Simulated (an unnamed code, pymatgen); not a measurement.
**From a powder pattern to the unit cell**

A single-phase powder gives the lines below with neutrons of λ = 1.594 Å. It contains Co, S and Li. Its calculated density is 4.24 g/cm³.

The pattern is calculated, not measured: kinematic powder neutron diffraction, constant wavelength, bound coherent scattering lengths of natural elements, Lorentz factor 1/(sin² θ cos θ), nuclear scattering alone (pymatgen; no thermal factor). Listed are the 25 strongest lines between 0° and 115°.

```csv
2θ (°),d (Å),I
16.680,5.4948,80.9
26.477,3.4802,65.5
35.810,2.5924,11.2
39.719,2.3461,4.3
49.987,1.8863,100.0
51.499,1.8345,24.5
54.518,1.7401,36.1
58.826,1.6229,31.8
64.311,1.4975,8.4
64.369,1.4963,16.1
67.033,1.4434,24.1
70.926,1.3737,5.4
75.815,1.2972,14.0
75.887,1.2962,5.8
78.289,1.2625,21.8
81.943,1.2155,10.3
89.271,1.1344,34.9
92.906,1.0996,16.4
92.975,1.0990,9.5
96.430,1.0689,87.3
97.680,1.0586,4.6
103.728,1.0133,17.5
108.752,0.9805,5.2
108.807,0.9802,20.1
111.392,0.9648,15.9
```

**Task.** Index the lines, give the cell and say what the absences tell of the space group.

A cell with tetragonal axes accounts for every line: 1/d² = (h² + k²)/a² + l²/c². Least squares over the listed lines gives 1/a² = 0.074282 and 1/c² = 0.008280 Å⁻².

| 2θ (°) | 1/d² obs | hkl | 1/d² calc |
| --- | --- | --- | --- |
| 16.680 | 0.03312 | 002 | 0.03312 |
| 26.477 | 0.08256 | 101 | 0.08256 |
| 35.810 | 0.14880 | 103 | 0.14880 |
| 39.719 | 0.18168 | 112 | 0.18168 |
| 49.987 | 0.28104 | 114 | 0.28104 |
| 51.499 | 0.29712 | 200 | 0.29713 |
| 54.518 | 0.33025 | 202 | 0.33025 |
| 58.826 | 0.37969 | 211 | 0.37969 |
| 64.311 | 0.44593 | 213 | 0.44593 |
| 64.369 | 0.44665 | 116 | 0.44664 |
| 67.033 | 0.48000 | 107 | 0.48000 |
| 70.926 | 0.52991 | 008 | 0.52992 |
| 75.815 | 0.59425 | 220 | 0.59425 |
| 75.887 | 0.59521 | 206 | 0.59521 |

(The table shows the first 14 lines; the rest index alike.) Cell: a = 3.6691 Å, c = 10.9897 Å; volume 147.9 Å³.

All indices obey h+k+l=2n, so the lattice is body-centred (I). The space group sets no further condition on zones or rows. Absences alone leave I4, I-4, I4/m, I422, I4mm, I-4m2, I-42m and I4/mmm; intensities must choose among them.

The cell's mass is ρV/1.6605 = 378 u, which 2 × LiCo2S2 (188.94 u each) matches.

The pattern was computed from this structure, LiCo₂S₂, I4/mmm (no. 139):

```
site  atom  x    y       z
  4d    Co  0  1/2     1/4
  4e     S  0    0  0.3609
  2a    Li  0    0       0
```

A made-up structure: cell and coordinates come from a PBE relaxation of a made-up starting structure.

Wall times of the underlying runs (LiCo2S2), all on 4 threads of Arm Neoverse V1, shared host:

| program | run | level | atoms | k-mesh | cutoff | wall time |
| --- | --- | --- | --- | --- | --- | --- |
| pymatgen | neutron powder pattern | – | – | – | – | 1.4 s |
| unnamed code | cell relaxation | PBE, spin-polarised | 5 | 11×11×11 | 420 eV | 1.7 min |

[Logs are printed without paths, hosts, clocks, repeated set-up lines and the standing remarks that a program may print on its own settings, such as how far it seeks lower states.]

[A formula made up here can match a known compound.]
